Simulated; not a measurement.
# ScI3 (model cell, started as ReO3 type): phonon inputs changed, part 2 of 2

Aim: a phonon run on ScI3 (model cell, started as ReO3 type) at the usual settings, then tests of other inputs against it.

DFT PBEsol, scalar-relativistic, plane waves, PAW.

So far, highest frequency on the path or at a solved wavevector (cm⁻¹): step 3 (phonons on a q mesh) 239.

The structure was built from a prototype and need not be the compound's stable phase.

## (4) Test: finite displacements in a 5×5×5 supercell

The change under test: finite displacements in a 5×5×5 supercell. Against the base run the input also has no typed dielectric and Born tensors and a cap on SCF iterations.

The input, input.yaml:

```yaml
crystal:
  lattice:
    - [5.6762507146, 0.0, 0.0]
    - [0.0, 5.6762507146, 0.0]
    - [0.0, 0.0, 5.6762507146]
  atoms:
    - { symbol: Sc, position: [0.0, 0.0, 0.0] }
    - { symbol: I, position: [0.5, 0.0, 0.0] }
    - { symbol: I, position: [0.0, 0.5, 0.0] }
    - { symbol: I, position: [0.0, 0.0, 0.5] }
kpoints:
  mp_grid: { grid: [6, 6, 6] }
hamiltonian:
  xc: pbesol
scf:
  occupations: { method: fixed }
  max_iter: 100
output:
  eigenvalues: true
phonons:
  method: fd
  supercell: [5, 5, 5]
  temperatures: { t_max: 1000, t_step: 50 }
  qpath:
    path:
      - [[0.0, 0.0, 0.0], [0.0, 0.5, 0.0], [0.5, 0.5, 0.0], [0.0, 0.0, 0.0], [0.5, 0.5, 0.5], [0.0, 0.5, 0.0]]
      - [[0.5, 0.5, 0.5], [0.5, 0.5, 0.0]]
    npoints: 10
```

Command:

```sh
> dft run input.yaml --threads 4 --pin off --max-ram 7168MiB --backend cpu --events-out ev --progress --plain --runs-dir out
```

Numbers of over 12 decimals in the logs are rounded to 6 here.

Output:

```text
Error: 3 input errors — fix all and re-run
  1. invalid value for `phonons.supercell`: axis 0: the count 5 must divide kpoints.mp_grid.grid dimension 6 — the displaced supercells solve the k-mesh folded onto them, whose points must be the deck's own; the next dimension that the batch's repeats divide is 10
  2. invalid value for `phonons.supercell`: axis 1: the count 5 must divide kpoints.mp_grid.grid dimension 6 — the displaced supercells solve the k-mesh folded onto them, whose points must be the deck's own; the next dimension that the batch's repeats divide is 10
  3. invalid value for `phonons.supercell`: axis 2: the count 5 must divide kpoints.mp_grid.grid dimension 6 — the displaced supercells solve the k-mesh folded onto them, whose points must be the deck's own; the next dimension that the batch's repeats divide is 10
```

Run time: 0.02 s. Hardware: 4 threads of Intel Xeon 6975P-C (Granite Rapids), shared host; peak memory 0.039 GiB.

The program refused the input before any cycle.

The program's message: “Error: 3 input errors — fix all and re-run
  1. invalid value for `phonons.supercell`: axis 0: the count 5 must divide kpoints.mp_grid.grid dimension 6 — the displaced supercells solve the k-mesh fold …”

The fault put into the input: a supercell that doesn't divide the k mesh.

## (5) Test: Fermi-Dirac smearing 0.025 eV

The change under test: Fermi-Dirac smearing 0.025 eV. Smearing changes how the states near the Fermi level or the gap screen a displacement. Against the base run the input also has no typed dielectric and Born tensors.

input.yaml, as its differences from that of step 4:

```diff
@@ -15,4 +15,3 @@
 scf:
-  occupations: { method: fixed }
-  max_iter: 100
+  occupations: { method: fermi_dirac, width: 0.025 }
 output:
@@ -20,4 +19,4 @@
 phonons:
-  method: fd
-  supercell: [5, 5, 5]
+  method: dfpt
+  qmesh: [2, 2, 2]
   temperatures: { t_max: 1000, t_step: 50 }
```

Output:

```text
[...]
Crystal: 4 atoms, lattice volume = 182.888 Å³
Basis set: ecut = 420 eV, 3575 PW (Γ), exchange–correlation on 80×80×80 points (8 copies of the dense FFT grid, shifted against one another)
Bands: 38, of which v1, the nominal top of the filled ones, is band 31 counted from 1 (30 counted from 0)
Symmetry: 48 space group operations
k-points: 20 of 216
[...]
SCF iter   1: F=—  HF=-24412.445015 eV  |F-HF|=—  |Δ(HF+E_count)|=         —  Δρ=2.29e-3  dr2=1.48e-2  ethr=1.77e-3  ⟨swp⟩=9.0  Hψ=3570  notcnv=0
[...]
SCF iter  10: F=-24412.441837 eV  HF=-24412.441837 eV  |F-HF|=7.28e-12  |Δ(HF+E_count)|=  3.06e-10  Δρ=3.83e-8  dr2=4.85e-12  ethr=1.00e-12  ⟨swp⟩=11.9  Hψ=4530  notcnv=0
SCF 1 converged in 10 iterations: F = -24412.441837 eV  dr2 = 4.85e-12
[...]
iter 1 solved again at ethr=4.33e-7 eV; its pass at ethr=3.10e-3 eV (dr2=2.69e-4 eV) is discarded
SCF iter   1: F=—  HF=-24412.441838 eV  |F-HF|=—  |Δ(HF+E_count)|=         —  Δρ=1.29e-6  dr2=4.33e-9  ethr=4.33e-7  ⟨swp⟩=3.1  Hψ=5422  notcnv=0
eigensolver tolerance schedule: the retry pair's looser diagonalisation over-reported the residual by 61991.29 of it (diagonalisation noise at an unbounded share of the residual, at the tolerance the schedule requests for it); recorded, not acted on — ethr = c·dr2/N_el stays at c = 1.0e-1
[...]
SCF iter   2: F=—  HF=-24412.441837 eV  |F-HF|=—  |Δ(HF+E_count)|=   1.53e-6  Δρ=1.01e-6  dr2=3.73e-9  ethr=6.99e-12  ⟨swp⟩=4.0  Hψ=1894  notcnv=0
[...]
SCF iter   6: F=-24412.441837 eV  HF=-24412.441837 eV  |F-HF|=0.00e0  |Δ(HF+E_count)|=    0.00e0  Δρ=1.83e-8  dr2=7.82e-13  ethr=1.00e-12  ⟨swp⟩=4.5  Hψ=1930  notcnv=0
SCF 2 converged in 6 iterations: F = -24412.441837 eV  dr2 = 7.82e-13
[...]
k-points: 40 of 216 (irreducible under 8 space group operations, time reversal used)
[...]
SCF iter   5: F=-24412.441837 eV  HF=-24412.441837 eV  |F-HF|=2.18e-11  |Δ(HF+E_count)|=  1.46e-11  Δρ=1.33e-7  dr2=3.96e-11  ethr=1.00e-12  ⟨swp⟩=12.7  Hψ=5848  notcnv=0
SCF 3 converged in 5 iterations: F = -24412.441837 eV  dr2 = 3.96e-11
[...]
Bands: 32, of which v1, the nominal top of the filled ones, is band 31 counted from 1 (30 counted from 0)
k-points: 10 of 216
[...]
Eigensolver: Dense (10 Hₖ)
SCF iter   1: F=—  HF=-24412.422035 eV  |F-HF|=—  |Δ(HF+E_count)|=         —  Δρ=4.80e-5  dr2=2.41e-6  ethr=1.00e-1
[...]
SCF iter   4: F=-24412.422038 eV  HF=-24412.422038 eV  |F-HF|=1.45e-8  |Δ(HF+E_count)|=   9.07e-8  Δρ=2.20e-6  dr2=1.49e-8  ethr=2.80e-10
SCF 1 converged in 4 iterations: F = -24412.422038 eV  dr2 = 1.49e-8
[...]
SCF converged after 10 iterations
Free energy (F): -24412.441837 eV
[...]
Internal energy: -24412.441837 eV  (E = F + TS)
E sigma→0 (E₀):  -24412.441837 eV
Fermi energy:    3.917907 eV
[...]
--- Band table (eV; the first three rows and the last of 20) ---
  k-point 0: bands = [... 27 lower, 2.4247, 2.7970, 2.7970, 2.7970, 4.4623, 4.4623, 4.4623, 5.2475, ... 3 higher]
  k-point 1: bands = [... 27 lower, 2.3735, 2.3807, 2.7022, 2.7022, 4.4665, 4.7774, 4.7774, 5.2482, ... 3 higher]
  k-point 2: bands = [... 27 lower, 1.8362, 2.2758, 2.6627, 2.6627, 4.4750, 5.2495, 5.2871, 5.2871, ... 3 higher]
  k-point 19: bands = [... 27 lower, 0.6036, 3.3700, 3.3700, 3.3700, 5.7361, 5.7361, 5.7361, 8.0551, ... 3 higher]
[...]
ASR residual: 9.647e-5 → 0.000e0 eV/Å²; symmetrization residual: 1.643e-5 eV/Å²
  ASR residual per site (eV/Å²): 9.65e-5 5.28e-5 5.28e-5 5.28e-5
[...]
Unit cell's response to a homogeneous field: 3 representative field directions (Σ response iterations 15)
  ε∞ (high-frequency dielectric tensor):
        6.005502     0.000000     0.000000
        0.000000     6.005502     0.000000
        0.000000     0.000000     6.005502
  ε⁰ (static dielectric tensor): not given — the deck does not say what the cell's rigid motions are, and on a molecule in a box or a wire the rigid rotations would enter the sum over the modes at Γ. For a crystal or a slab, whose only rigid motions are the translations, set phonons.rigid_motions: translations.
  Born effective charges Z* (e; rows j = field, columns β = displacement):
    site 0:
         5.73460   -0.00000   -0.00000
         0.00000    5.73460    0.00000
         0.00000    0.00000    5.73460
    site 1:
        -4.70986   -0.00000    0.00000
        -0.00000   -0.51237    0.00000
        -0.00000    0.00000   -0.51237
    site 2:
        -0.51237    0.00000    0.00000
         0.00000   -4.70986    0.00000
        -0.00000    0.00000   -0.51237
    site 3:
        -0.51237    0.00000    0.00000
        -0.00000   -0.51237    0.00000
        -0.00000    0.00000   -4.70986
  Z* charge neutrality: 2.115e-3 e pre-enforcement
  solved inside a basis spanned on the 6×6×6 k-mesh, on 6×6×6 k-points, its susceptibility summed on 10×10×10: ε∞ is read to err by 1.8e-2, Z* by 2.0e-2 e; Z* is corrected for what the basis lacks
  optical modes at Γ without the LO–TO term, one row a degenerate level:
      ω (cm⁻¹)  modes    IR ((D/Å)²/amu)
         31.49      3             0.0000
         38.71      3            14.5274
        138.35      3            48.4866
  optical modes at Γ + LO–TO along q̂ = [1.0000, 0.0000, 0.0000]:
      ω (cm⁻¹)  modes    IR ((D/Å)²/amu)
         31.49      3             0.0000
         38.71      2             9.6849
         67.02      1             0.4305
        138.35      2            32.3244
        238.62      1            20.5742
  optical modes at Γ + LO–TO along q̂ = [0.0000, 1.0000, 0.0000]:
      ω (cm⁻¹)  modes    IR ((D/Å)²/amu)
         31.49      3             0.0000
         38.71      2             9.6849
         67.02      1             0.4305
        138.35      2            32.3244
        238.62      1            20.5742
  optical modes at Γ + LO–TO along q̂ = [0.0000, 0.0000, 1.0000]:
      ω (cm⁻¹)  modes    IR ((D/Å)²/amu)
         31.49      3             0.0000
         38.71      2             9.6849
         67.02      1             0.4305
        138.35      2            32.3244
        238.62      1            20.5742
--- Phonons (arbitrary-q DFPT): 4 irreducible q on the 2×2×2 mesh ---
[...]
interpolated dispersion: 63 rows × 12 modes
[...]
```

The job ended after 1.9 min (4 threads; peak memory 1.6 GiB).

This step gave:

* sum-rule residual before enforcement: 9.65e-5 eV/Å²
* miss of the charge sum rule: 0.002115 e
* estimated error of the dielectric tensor: 0.01788
* estimated error of the Born charges: 0.02043 e
* highest frequency on the path or at a solved wavevector: 238.6 cm⁻¹
* mean high-frequency dielectric constant: 6.006
* largest Born charge (third of the trace): 5.735 e
* top of the zone-centre spectrum with the field: 238.6 cm⁻¹

Frequencies (cm⁻¹) solved at each irreducible wavevector; negative means imaginary. Frequencies by wavevector, by row:

```csv
q in reciprocal lattice units,star,mode 1,mode 2,mode 3,mode 4,mode 10,mode 11,mode 12
0 0 0,1,0,0,0,31.5,138.3,138.3,138.3
0 0 -0.5,3,23.3,23.3,34.3,41.3,138.7,141.3,208
0 -0.5 -0.5,3,-29.7,38.7,38.7,41.2,150.5,214.3,214.3
-0.5 -0.5 -0.5,1,-29.7,-29.7,-29.7,61.8,222,222,222
```

Without the LO-TO term. Patterns of degenerate modes are one choice out of their space. Modes at Γ, with each element's share of the kinetic energy:

| mode | frequency (cm⁻¹) | symmetry | Sc % | I % |
| --- | --- | --- | --- | --- |
| 1 | 0.0 | acoustic | 11 | 89 |
| 2 | 0.0 | acoustic | 11 | 89 |
| 3 | 0.0 | acoustic | 11 | 89 |
| 4 | 31.5 | T2u | 0 | 100 |
| 5 | 31.5 | T2u | 0 | 100 |
| 6 | 31.5 | T2u | 0 | 100 |
| 7 | 38.7 | T1u | 48 | 52 |
| 8 | 38.7 | T1u | 48 | 52 |
| 9 | 38.7 | T1u | 48 | 52 |
| 10 | 138.3 | T1u | 41 | 59 |
| 11 | 138.3 | T1u | 41 | 59 |
| 12 | 138.3 | T1u | 41 | 59 |

With Fermi-Dirac smearing 0.025 eV the modes on the same q mesh, paired by rank, move by less than 0.1 cm⁻¹. The gap is many times the width, so the smearing changes the occupations by next to nothing.

## (6) Test: response accuracy low

The change under test: response accuracy low. The key sets when the response loops end. Against the base run the input also has its own field response in place of the typed tensors.

input.yaml, as its differences from that of step 5:

```diff
@@ -15,3 +15,3 @@
 scf:
-  occupations: { method: fermi_dirac, width: 0.025 }
+  occupations: { method: fixed }
 output:
@@ -20,2 +20,4 @@
   method: dfpt
+  dielectric: true
+  rigid_motions: translations
   qmesh: [2, 2, 2]
@@ -27 +29,2 @@
     npoints: 10
+  response_accuracy: low
```

Output:

```text
[...]
Crystal: 4 atoms, lattice volume = 182.888 Å³
Basis set: ecut = 420 eV, 3575 PW (Γ), exchange–correlation on 80×80×80 points (8 copies of the dense FFT grid, shifted against one another)
Bands: 38, of which v1, the nominal top of the filled ones, is band 31 counted from 1 (30 counted from 0)
Symmetry: 48 space group operations
k-points: 80 of 216 (irreducible under 2 space group operations, time reversal used)
[...]
SCF iter   1: F=—  HF=-24412.445071 eV  |F-HF|=—  |Δ(HF+E_count)|=         —  Δρ=2.31e-3  dr2=1.51e-2  ethr=1.77e-3  ⟨swp⟩=5.0  Hψ=10924  notcnv=0  defer=305
[...]
SCF iter  10: F=-24412.441837 eV  HF=-24412.441837 eV  |F-HF|=1.46e-11  |Δ(HF+E_count)|=  8.73e-11  Δρ=3.53e-8  dr2=4.50e-12  ethr=1.00e-12  ⟨swp⟩=17.6  Hψ=20429  notcnv=0
SCF 1 converged in 10 iterations: F = -24412.441837 eV  dr2 = 4.50e-12
[...]
Bands: 32, of which v1, the nominal top of the filled ones, is band 31 counted from 1 (30 counted from 0)
k-points: 10 of 216
[...]
Eigensolver: Dense (10 Hₖ)
SCF iter   1: F=—  HF=-24412.421766 eV  |F-HF|=—  |Δ(HF+E_count)|=         —  Δρ=4.83e-5  dr2=2.39e-6  ethr=1.00e-1
[...]
SCF iter   4: F=-24412.421770 eV  HF=-24412.421770 eV  |F-HF|=1.50e-8  |Δ(HF+E_count)|=   9.22e-8  Δρ=2.22e-6  dr2=1.56e-8  ethr=2.77e-10
SCF 1 converged in 4 iterations: F = -24412.421770 eV  dr2 = 1.56e-8
[...]
SCF converged after 10 iterations
Free energy (F): -24412.441837 eV
[...]
Internal energy: -24412.441837 eV  (E = F + TS)
E sigma→0 (E₀):  -24412.441837 eV
Fermi energy:    3.370011 eV
[...]
--- Band table (eV; the first three rows and the last of 80) ---
  k-point 0: bands = [... 27 lower, 2.4247, 2.7970, 2.7970, 2.7970, 4.4623, 4.4623, 4.4623, 5.2475, ... 3 higher]
  k-point 1: bands = [... 27 lower, 2.3735, 2.3807, 2.7022, 2.7022, 4.4665, 4.7774, 4.7774, 5.2482, ... 3 higher]
  k-point 2: bands = [... 27 lower, 1.8362, 2.2758, 2.6627, 2.6627, 4.4750, 5.2495, 5.2871, 5.2871, ... 3 higher]
  k-point 79: bands = [... 27 lower, 0.6036, 3.3700, 3.3700, 3.3700, 5.7361, 5.7361, 5.7361, 8.0551, ... 3 higher]
[...]
ASR residual: 4.844e-4 → 0.000e0 eV/Å²; symmetrization residual: 2.135e-4 eV/Å²
  ASR residual per site (eV/Å²): 2.30e-4 4.84e-4 4.84e-4 4.84e-4
[...]
ε∞ (high-frequency dielectric tensor):
        6.005512    -0.000000     0.000000
       -0.000000     6.005512     0.000000
        0.000000     0.000000     6.005512
  ε⁰ (static dielectric tensor: ions relaxed, cell fixed):
       53.509000    -0.000000    -0.000000
       -0.000000    53.509000     0.000000
       -0.000000     0.000000    53.509000
  ε⁰ − ε∞ (ionic part):
       47.503488    -0.000000    -0.000000
       -0.000000    47.503488     0.000000
       -0.000000     0.000000    47.503488
[...]
Born effective charges Z* (e; rows j = field, columns β = displacement):
    site 0:
         5.73458    0.00000    0.00000
         0.00000    5.73458    0.00000
        -0.00000    0.00000    5.73458
    site 1:
        -4.70985   -0.00000    0.00000
        -0.00000   -0.51236   -0.00000
         0.00000    0.00000   -0.51236
    site 2:
        -0.51236    0.00000    0.00000
         0.00000   -4.70985    0.00000
         0.00000   -0.00000   -0.51236
    site 3:
        -0.51236    0.00000    0.00000
        -0.00000   -0.51236    0.00000
         0.00000    0.00000   -4.70985
  Z* charge neutrality: 2.070e-3 e pre-enforcement
  solved inside a basis spanned on kpoints, on 6×6×6 k-points, its susceptibility summed on 10×10×10: ε∞ is read to err by 1.8e-2, Z* by 2.0e-2 e (field_mesh: kpoints solves on kpoints); Z* is corrected for what the basis lacks
  optical modes at Γ without the LO–TO term, one row a degenerate level:
      ω (cm⁻¹)  modes    IR ((D/Å)²/amu)
         31.49      3             0.0000
         38.72      3            14.5244
        138.36      3            48.4893
  optical modes at Γ + LO–TO along q̂ = [1.0000, 0.0000, 0.0000]:
      ω (cm⁻¹)  modes    IR ((D/Å)²/amu)
         31.49      3             0.0000
         38.72      2             9.6829
         67.02      1             0.4305
        138.36      2            32.3262
        238.62      1            20.5741
  optical modes at Γ + LO–TO along q̂ = [0.0000, 1.0000, 0.0000]:
      ω (cm⁻¹)  modes    IR ((D/Å)²/amu)
         31.49      3             0.0000
         38.72      2             9.6829
         67.02      1             0.4305
        138.36      2            32.3262
        238.62      1            20.5741
  optical modes at Γ + LO–TO along q̂ = [0.0000, 0.0000, 1.0000]:
      ω (cm⁻¹)  modes    IR ((D/Å)²/amu)
         31.49      3             0.0000
         38.72      2             9.6829
         67.02      1             0.4305
        138.36      2            32.3262
        238.62      1            20.5741
--- Phonons (arbitrary-q DFPT): 4 irreducible q on the 2×2×2 mesh ---
[...]
interpolated dispersion: 63 rows × 12 modes
[...]
```

Run time: 2.1 min. Hardware: 4 threads; peak memory 2.5 GiB.

This step gave:

```yaml
sum_rule_residual_before_enforcement: 4.84e-4 eV/Å²
miss_of_the_charge_sum_rule: 0.002070 e
estimated_error_of_the_born_charges: 0.02039 e
lowest_frequency_on_the_path: -29.70 cm⁻¹
highest_optical_mode_at_the_zone_centre_no_lo_to_term: 138.4 cm⁻¹
mean_static_dielectric_constant: 53.51
lowest_mode_on_the_q_mesh_acoustic_modes_at_gamma_apart: -29.7 cm⁻¹
```

Frequencies (cm⁻¹) solved at each irreducible wavevector; negative means imaginary. Frequencies by wavevector, by row:

| q in reciprocal lattice units | star | mode 1 | mode 2 | mode 3 | mode 4 | mode 10 | mode 11 | mode 12 |
| --- | --- | --- | --- | --- | --- | --- | --- | --- |
| 0 0 0 | 1 | 0 | 0 | 0 | 31.5 | 138.4 | 138.4 | 138.4 |
| 0 0 -0.5 | 3 | 23.3 | 23.3 | 34.3 | 41.3 | 138.7 | 141.3 | 208 |
| 0 -0.5 -0.5 | 3 | -29.7 | 38.7 | 38.7 | 41.2 | 150.5 | 214.4 | 214.4 |
| -0.5 -0.5 -0.5 | 1 | -29.7 | -29.7 | -29.7 | 61.8 | 222 | 222 | 222 |

Without the LO-TO term. Patterns of degenerate modes are one choice out of their space. The modes at Γ (shares of kinetic energy by element, %):

```csv
mode,frequency (cm⁻¹),symmetry,Sc %,I %
1,0.0,acoustic,11,89
2,0.0,acoustic,11,89
3,0.0,acoustic,11,89
4,31.5,T2u,0,100
5,31.5,T2u,0,100
6,31.5,T2u,0,100
7,38.7,T1u,48,52
8,38.7,T1u,48,52
9,38.7,T1u,48,52
10,138.4,T1u,41,59
11,138.4,T1u,41,59
12,138.4,T1u,41,59
```

With response accuracy low the modes on the same q mesh, paired by rank, move by less than 0.1 cm⁻¹.

## (7) What came out

```
highest optical mode at the zone centre (no LO-TO term), base                          : 138 cm⁻¹
lowest optical zone-centre mode, base                                                  : 31.5 cm⁻¹
highest optical mode at the zone centre (no LO-TO term), Fermi-Dirac smearing 0.025 eV : 138 cm⁻¹
lowest optical zone-centre mode, Fermi-Dirac smearing 0.025 eV                         : 31.5 cm⁻¹
highest optical mode at the zone centre (no LO-TO term), response accuracy low         : 138 cm⁻¹
lowest optical zone-centre mode, response accuracy low                                 : 31.5 cm⁻¹
```

In words: With finite displacements in a 5×5×5 supercell the run was refused at the start: a supercell that doesn't divide the k mesh. With Fermi-Dirac smearing 0.025 eV the modes on the same q mesh, paired by rank, move by less than 0.1 cm⁻¹. The gap is many times the width, so the smearing changes the occupations by next to nothing. With response accuracy low the modes on the same q mesh, paired by rank, move by less than 0.1 cm⁻¹. The base run itself has imaginary modes: it ran to its end, but the structure is not a minimum. Spin-orbit coupling is left out, which can matter for the heavy elements here. The starting cell was built on a prototype and not taken from a measurement, so the phase need not exist. These are harmonic frequencies at zero temperature: anharmonic shifts, linewidths and thermal expansion are left out.

[Logs are printed without paths, hosts, clocks, repeated set-up lines and the standing remarks that a program may print on its own settings, such as how far it seeks lower states.]

[Hosts, paths, dates, database ids (printed as entryN), source tags and the programs' standing remarks are cut or masked in the printed files.]
